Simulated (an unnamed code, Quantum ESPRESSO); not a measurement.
# 2H-WTe2, 2 layers, AA' stacking against a metal electrode: the electrode's level over the Fermi level at a withheld member of a series

Method. Quantum ESPRESSO 7.5, PBE, GBRV ultrasoft. The slab is relaxed neutral under PBE-D3(BJ), then held. ESM with bc3: vacuum below and a metal electrode about 6 Å above the top atoms. Fermi-Dirac smearing of 0.004 Ry and a dense mesh. Charges are set per cell from the starting area. The series steps the charge of the slab (positive: electrons removed).

```
charge of the slab  electrode's level over the Fermi level (eV)
     1 ×10¹³ e/cm²                                        5.402
     2 ×10¹³ e/cm²                                        6.380
     3 ×10¹³ e/cm²                                        7.341
   4.5 ×10¹³ e/cm²                                        8.779
     7 ×10¹³ e/cm²                                       11.174
     8 ×10¹³ e/cm²                                       12.133
```

One more run was made and is withheld. What is the electrode's level over the Fermi level at 6 ×10¹³ e/cm²?

By hand: The rows at 4.5 ×10¹³ e/cm² and 7 ×10¹³ e/cm² give a slope of (11.174 − (8.779))/(7 − (4.5)) = 0.958, so a straight line gives 10.216 eV. A parabola through these and the row at 3 ×10¹³ e/cm² gives 10.216 eV.

**Check.** 10.214 eV. The line misses by +0.002 and the parabola by +0.002 eV. Both misses are under 5 % of the step from the nearer row.

**Limits.** Vacuum fills the gap; ions don't answer the charge; added electrons can spill towards the electrode at the most negative charges. Charges count on the starting cell, which the relaxation changed by some per cent. Members without a usable value, or on the other side of zero field or charge, are not listed.

Wall times in the study that this comes from, which may hold more runs than are used here (Quantum ESPRESSO's pw.x, SCF, PBE, Te2W, 6 atoms, k-mesh 24×24×1, cutoff 40 Ry): 10 runs, 7.6 to 11 min each, on 4 MPI ranks of Arm Neoverse V1, shared host.

[Logs are printed without paths, hosts, clocks, repeated set-up lines and the standing remarks that a program may print on its own settings, such as how far it seeks lower states.]
